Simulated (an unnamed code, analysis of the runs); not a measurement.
# Scatterers in a linear Ir chain, part 4 of 5

Aim: how strongly do single defects scatter electrons in this chain?

unnamed code; DFT PBE, plane waves, PAW; relaxation of a chain's period (the session's first sound run).

So far, conductance of the junction (G₀): step 4 (transmission between the leads) 2.41; step 7 (transmission) 3.15.

## 8. Conductance and thermopower from T(E)

This step: Landauer integrals over the computed T(E), interpolated linearly between its energies (analysis of the runs above).

This step gave:

| Quantity | Value |
| --- | --- |
| conductance at 300 K, interpolated from T(E) | 3.145 G₀ |
| thermopower at 300 K | 6.522 μV/K |
| Lorenz number over L0 | 0.9678 |
| spin polarisation of the transmission | -19.93 % |

T(E) held rigid; rough near sharp steps of T(E). Conductance at 300 K against shift of the leads' level:

| shift of the leads' level (eV) | conductance at 300 K (G₀) |
| --- | --- |
| -1.6 | 3.18 |
| -1.4 | 2.94 |
| -1.2 | 3.34 |
| -1.0 | 3.76 |
| -0.8 | 3.72 |
| -0.6 | 3.05 |
| -0.4 | 2.59 |
| -0.2 | 2.56 |
| 0.0 | 3.15 |
| 0.2 | 3.08 |
| 0.4 | 3.47 |
| 0.6 | 3.15 |
| 0.8 | 2.58 |
| 1.0 | 2.05 |
| 1.2 | 1.65 |
| 1.4 | 1.37 |
| 1.6 | 1.18 |

T(E) held rigid; rough near sharp steps of T(E). Thermopower at 300 K against shift of the leads' level:

shift of the leads' level (eV), thermopower at 300 K (μV/K) and a bar from the least value:
```
    -1.65       -0.7 ############
    -1.55       -0.1 #############
    -1.45        5.4 ##################
    -1.40        0.8 ##############
    -1.30       -7.3 ######
    -1.20       -2.8 ##########
    -1.10       -5.0 ########
    -1.05       -5.5 #######
    -0.95        0.4 #############
    -0.85        0.4 #############
    -0.75       -0.3 #############
    -0.65       14.8 ############################
    -0.60       17.3 ##############################
    -0.50        5.8 ###################
    -0.40       -3.9 #########
    -0.30        4.5 #################
    -0.20       -7.4 ######
    -0.15      -13.1 
    -0.05       -1.6 ###########
     0.05        5.7 ###################
     0.15       -4.3 #########
     0.20       -7.2 ######
     0.30       -4.9 ########
     0.40        1.3 ##############
     0.50        3.5 ################
     0.60        6.0 ###################
     0.65        7.0 ####################
     0.75        7.6 ####################
     0.85        8.3 #####################
     0.95        8.4 #####################
     1.05        8.2 #####################
     1.10        8.1 #####################
     1.20        7.5 ####################
     1.30        6.8 ####################
     1.40        6.1 ###################
     1.45        5.7 ###################
     1.55        4.9 ##################
     1.65        4.3 #################
```

The two levels move by half the bias each and T(E) is held rigid. Current from the zero-bias T(E) against bias:

| bias (V) | current from the zero-bias T(E) (μA) |
| --- | --- |
| 0.000 | 0 |
| 0.100 | 24.3 |
| 0.200 | 48.0 |
| 0.300 | 70.6 |
| 0.400 | 92.5 |
| 0.500 | 115 |
| 0.600 | 137 |
| 0.700 | 160 |
| 0.800 | 184 |
| 0.900 | 207 |
| 1.000 | 230 |
| 1.100 | 253 |
| 1.200 | 277 |
| 1.300 | 302 |
| 1.400 | 327 |
| 1.500 | 352 |
| 1.600 | 377 |
| 1.700 | 401 |
| 1.800 | 425 |
| 1.900 | 448 |
| 2.000 | 471 |

The thermopower is 6.52 μV/K. The Lorenz ratio is 0.97, where the Wiedemann-Franz law gives 1. Moving the level by up to 0.1 eV either way gives -12 to 6.5 μV/K.

## 9. Relaxing the junction

This step: DFT PBE, plane waves, PAW; relaxation of a junction in a chain, ends held (unnamed code).

System of this step: linear Ir chain, one Ir replaced by Na. The cell holds 12 atoms: 11 Ir and 1 Na. Its edges and angles: a = 7.500 Å, b = 7.500 Å, c = 27.846 Å, α = 90.0°, β = 90.0°, γ = 90.0°. Regions: held atoms, 7 atoms (7 Ir); free atoms, 5 atoms (4 Ir and 1 Na). Vacuum lies along a and b. The structure's axis is c.

5 atoms at the defect are free to relax, while 7 stay where the perfect chain has them, so that the ends still repeat as a lead.

Input file input.yaml:

```yaml
crystal:
  lattice:
    - [7.5, 0.0, 0.0]
    - [0.0, 7.5, 0.0]
    - [0.0, 0.0, 27.8460048445]
  atoms:
    - { symbol: Ir, position: [0.5, 0.5, 0.0], spin: 0.46 }
    - { symbol: Ir, position: [0.5, 0.5, 0.081986641], spin: 0.46 }
    - { symbol: Ir, position: [0.5, 0.5, 0.163973282], spin: 0.46 }
    - { symbol: Ir, position: [0.5, 0.5, 0.245959923], spin: 0.46 }
    - { symbol: Ir, position: [0.5, 0.5, 0.327946564], spin: 0.46 }
    - { symbol: Ir, position: [0.5, 0.5, 0.409933205], spin: 0.46 }
    - { symbol: Na, position: [0.5, 0.5, 0.5] }
    - { symbol: Ir, position: [0.5, 0.5, 0.590066795], spin: 0.46 }
    - { symbol: Ir, position: [0.5, 0.5, 0.672053436], spin: 0.46 }
    - { symbol: Ir, position: [0.5, 0.5, 0.754040077], spin: 0.46 }
    - { symbol: Ir, position: [0.5, 0.5, 0.836026718], spin: 0.46 }
    - { symbol: Ir, position: [0.5, 0.5, 0.918013359], spin: 0.46 }
magnetization:
  spin_polarized: true
kpoints:
  mp_grid: { grid: [1, 1, 3] }
scf:
  occupations: { method: fermi_dirac, width: 0.05 }
hamiltonian:
  xc: pbe
relax:
  constraints: [{ sites: [0, 1, 2, 3, 9, 10, 11] }]
  f_tol: 0.03
  max_steps: 40
```

Launch:

```sh
> dft run input.yaml --threads 4 --pin off --max-ram 8192MiB --backend cpu --events-out ev --progress --plain --runs-dir out
```

Numbers of over 12 decimals in the logs are rounded to 6 here.

The program printed:

```text
[...]
Crystal: 12 atoms, lattice volume = 1566.338 Å³
Basis set: ecut = 420 eV, 30661 PW (Γ), exchange–correlation on 108×108×384 points (8 copies of the dense FFT grid, shifted against one another)
Bands: 121, of which v1, the nominal top of the filled ones, is band 98 counted from 1 (97 counted from 0)
Symmetry: 16 space group operations
[...]
k-points: 2 of 3
[...]
Starting moments: Σ|m| = 5.06 μB on 11 of 12 sites
[...]
SCF iter   1: F=—  HF=-132724.673341 eV  |F-HF|=—  |Δ(HF+E_count)|=         —  Δρ=1.15e-2 (↑1.15e-2 ↓6.61e-3)  dr2=6.08e0  dr2_m=3.34e-1  M=5.499 μB ∫|m|=5.534 μB  β_m=0.30  ethr=3.10e-3  ⟨swp⟩=6.0  Hψ=1779  notcnv=0  defer=2
[...]
SCF iter  25: F=-132731.268847 eV  HF=-132731.268848 eV  |F-HF|=1.08e-6  |Δ(HF+E_count)|=   2.68e-6  Δρ=3.96e-6 (↑2.13e-6 ↓3.96e-6)  dr2=1.21e-6  dr2_m=6.07e-8  M=6.862 μB ∫|m|=7.132 μB  ethr=2.74e-9  ⟨swp⟩=3.0  Hψ=1256  notcnv=0
at 5 of the mixer's solves, the last at iteration 17, it left a direction of its history that read negative out of its fit and stepped the other way along it
SCF 1 converged in 25 iterations: F = -132731.268847 eV  dr2 = 1.21e-6
[...]
relax step   1: F+E_penalty+E_count = -132731.26884694 eV  Δ(F+E_penalty+E_count) = +0.000e0 eV  max|allowed force component| = 2.239e0 eV/Å  Δτ_max = 0.0000 Å  (25 SCF iters, dr2 threshold 2.25e-5 eV, accepted)
[...]
SCF iter  12: F=-132731.688492 eV  HF=-132731.688524 eV  |F-HF|=3.21e-5  |Δ(HF+E_count)|=   1.06e-5  Δρ=2.95e-5 (↑5.74e-6 ↓2.95e-5)  dr2=3.66e-5  dr2_m=3.53e-6  M=6.063 μB ∫|m|=6.337 μB  ethr=1.63e-8  ⟨swp⟩=1.0  Hψ=1362  notcnv=0
SCF 2 converged in 12 iterations: F = -132731.688492 eV  dr2 = 3.66e-5
relax step   2: F+E_penalty+E_count = -132731.68849183 eV  Δ(F+E_penalty+E_count) = -4.196e-1 eV  max|allowed force component| = 4.921e-1 eV/Å  Δτ_max = 0.1898 Å  (12 SCF iters, dr2 threshold 1.00e-4 eV, accepted)
SCF iter   1: F=—  HF=-132731.702963 eV  |F-HF|=—  |Δ(HF+E_count)|=         —  Δρ=8.02e-4 (↑8.02e-4 ↓4.98e-4)  dr2=1.66e-2  dr2_m=1.03e-3  M=6.075 μB ∫|m|=6.344 μB  β_m=0.65  ethr=1.75e-4  ⟨swp⟩=3.5  Hψ=906  notcnv=0  defer=22
[...]
SCF iter   8: F=-132731.700929 eV  HF=-132731.700931 eV  |F-HF|=2.36e-6  |Δ(HF+E_count)|=   8.53e-8  Δρ=6.39e-6 (↑1.34e-6 ↓6.39e-6)  dr2=2.56e-6  dr2_m=1.83e-7  M=6.087 μB ∫|m|=6.358 μB  ethr=1.92e-10  ⟨swp⟩=1.0  Hψ=1302  notcnv=0
SCF 3 converged in 8 iterations: F = -132731.700929 eV  dr2 = 2.56e-6
relax step   3: F+E_penalty+E_count = -132731.70092914 eV  Δ(F+E_penalty+E_count) = -1.244e-2 eV  max|allowed force component| = 5.035e-2 eV/Å  Δτ_max = 0.0251 Å  (8 SCF iters, dr2 threshold 1.51e-5 eV, accepted)
SCF iter   1: F=—  HF=-132731.702246 eV  |F-HF|=—  |Δ(HF+E_count)|=         —  Δρ=9.98e-5 (↑9.98e-5 ↓6.20e-5)  dr2=2.92e-4  dr2_m=1.83e-5  M=6.085 μB ∫|m|=6.356 μB  β_m=0.65  ethr=1.33e-6  ⟨swp⟩=2.0  Hψ=992  notcnv=0  defer=22
[...]
SCF iter  12: F=-132731.701173 eV  HF=-132731.701174 eV  |F-HF|=7.64e-8  |Δ(HF+E_count)|=   9.08e-9  Δρ=9.49e-7 (↑1.50e-7 ↓9.49e-7)  dr2=8.06e-8  dr2_m=3.43e-9  M=6.083 μB ∫|m|=6.354 μB  ethr=1.59e-11  ⟨swp⟩=1.0  Hψ=1362  notcnv=0
SCF 4 converged in 12 iterations: F = -132731.701173 eV  dr2 = 8.06e-8
relax step   4: F+E_penalty+E_count = -132731.70117347 eV  Δ(F+E_penalty+E_count) = -2.443e-4 eV  max|allowed force component| = 1.519e-3 eV/Å  Δτ_max = 0.0033 Å  (12 SCF iters, accepted)
an SCF from ferrimagnetic starting moments (0.46, 0.56, 0.70, 0.46, 0.46, 0.61, 0.00, -0.61, -0.46, -0.46, -0.70, -0.56 Bohr magnetons, atom by atom) was not made, so that it is not known whether that order lies lower: the deck asks for what bars it, or types moments that do (magnetization.spin_polarized, in the input reference, names some of the keys), or the run goes by scf.lower_state_search: light, the default, which as a rule tries one only behind a close that has lost an order of both signs, or on which an open d or half-filled 4f shell of a PAW file has lost a moment that was set nearer to Hund's than to what is left; [rest of the remark cut]
SCF converged after 12 iterations
Magnetization: 6.0831 μB (101.0416 up, 94.9584 down)
Absolute magnetization: 6.3484 μB (∫|ρ↑−ρ↓|, with the PAW one-centre terms)
[...]
Per-site moments (μB) at R_I (Å): [(0.241325, 0.941738), (0.456145, 0.941738), (0.563868, 0.941738), (0.275449, 0.905184), (0.301534, 0.905184), (0.464411, 0.908978), (-0.00204051, 1.103863), (0.464411, 0.908978), (0.301534, 0.905184), (0.275449, 0.905184), (0.563868, 0.941738), (0.456145, 0.941738)]
Free energy (F): -132731.701173 eV
[...]
Internal energy: -132731.528955 eV  (E = F + TS)
E sigma→0 (E₀):  -132731.615064 eV
Entropy (-TS):   -0.172219 eV (-14.352 meV/atom)
Fermi energy:    -2.242073 eV
[...]
--- Forces (eV/Å), atoms counted from 1 ---
  atom   1  Ir     0.00000000    -0.00000000     0.00000000
  atom   2  Ir     0.00000000     0.00000000    -1.09467909
  atom   3  Ir     0.00000000     0.00000000    -0.24363868
  atom   4  Ir     0.00000000     0.00000000     0.04525946
  atom   5  Ir     0.00000000     0.00000000    -0.00151889
  atom   6  Ir     0.00000000     0.00000000    -0.00002356
  atom   7  Na     0.00000000     0.00000000     0.00000000
  atom   8  Ir     0.00000000     0.00000000     0.00002356
  atom   9  Ir     0.00000000     0.00000000     0.00151889
  atom  10  Ir     0.00000000     0.00000000    -0.04525946
  atom  11  Ir     0.00000000     0.00000000     0.24363868
  atom  12  Ir     0.00000000     0.00000000     1.09467909
  max |Σ_I F_I| component: 1.26e-29 eV/Å
--- Relaxed structure (4 steps of the walk, 4 accepted, 0 SCFs on fresh bases) ---
  F+E_penalty+E_count = -132731.70117347 eV   max|allowed force component| = 1.519e-3 eV/Å
  atoms:
    - { symbol: Ir, position: [0.5, 0.5, 0.0] }
    - { symbol: Ir, position: [0.5, 0.5, 0.081986641] }
    - { symbol: Ir, position: [0.5, 0.5, 0.163973282] }
    - { symbol: Ir, position: [0.5, 0.5, 0.245959923] }
    - { symbol: Ir, position: [0.5, 0.5, 0.324764] }
    - { symbol: Ir, position: [0.5, 0.5, 0.403899] }
    - { symbol: Na, position: [0.5, 0.5, 0.5] }
    - { symbol: Ir, position: [0.5, 0.5, 0.596101] }
    - { symbol: Ir, position: [0.5, 0.5, 0.675236] }
    - { symbol: Ir, position: [0.5, 0.5, 0.754040077] }
    - { symbol: Ir, position: [0.5, 0.5, 0.836026718] }
    - { symbol: Ir, position: [0.5, 0.5, 0.918013359] }
```

Run time: 1.8 min. Hardware: 4 threads of Arm Neoverse V1, shared host; peak memory 3.1 GiB.

The steps of the relaxation:

| step | energy less that of the first step (eV) | largest force component (eV/Å) |
| --- | --- | --- |
| 1 | 0.0000 | 2.2386 |
| 2 | -0.4196 | 0.4921 |
| 3 | -0.4321 | 0.0504 |
| 4 | -0.4323 | 0.0015 |

Forces are held to the 16 operations that the run works with; a distortion that breaks them can't arise in this run.

The atoms that moved most (Å):

| atom | dx | dy | dz | length |
| --- | --- | --- | --- | --- |
| Ir8 | 0.000 | 0.000 | 0.168 | 0.168 |
| Ir6 | 0.000 | 0.000 | -0.168 | 0.168 |
| Ir9 | 0.000 | 0.000 | 0.089 | 0.089 |
| Ir5 | 0.000 | 0.000 | -0.089 | 0.089 |

This step gave:

| Quantity | Value |
| --- | --- |
| energy at zero smearing | -132731.6151 eV |
| total moment | 6.083 μB |
| absolute moment | 6.348 μB |

Site moment by atom:

| atom | site moment (μB) |
| --- | --- |
| Ir1 | 0.241 |
| Ir2 | 0.456 |
| Ir3 | 0.564 |
| Ir4 | 0.275 |
| Ir5 | 0.302 |
| Ir6 | 0.464 |
| Na7 | -0.002 |
| Ir8 | 0.464 |
| Ir9 | 0.302 |
| Ir10 | 0.275 |
| Ir11 | 0.564 |
| Ir12 | 0.456 |

The largest force component on a free atom ends at 0.002 eV/Å, under the limit of 0.03. Na ends nearest to Ir at 2.68 Å and Ir at 2.68 Å.

[end of part 4 of 5]

[Logs are printed without paths, hosts, clocks, repeated set-up lines and the standing remarks that a program may print on its own settings, such as how far it seeks lower states.]

[Hosts, paths, dates, database ids (printed as entryN), source tags and the programs' standing remarks are cut or masked in the printed files.]
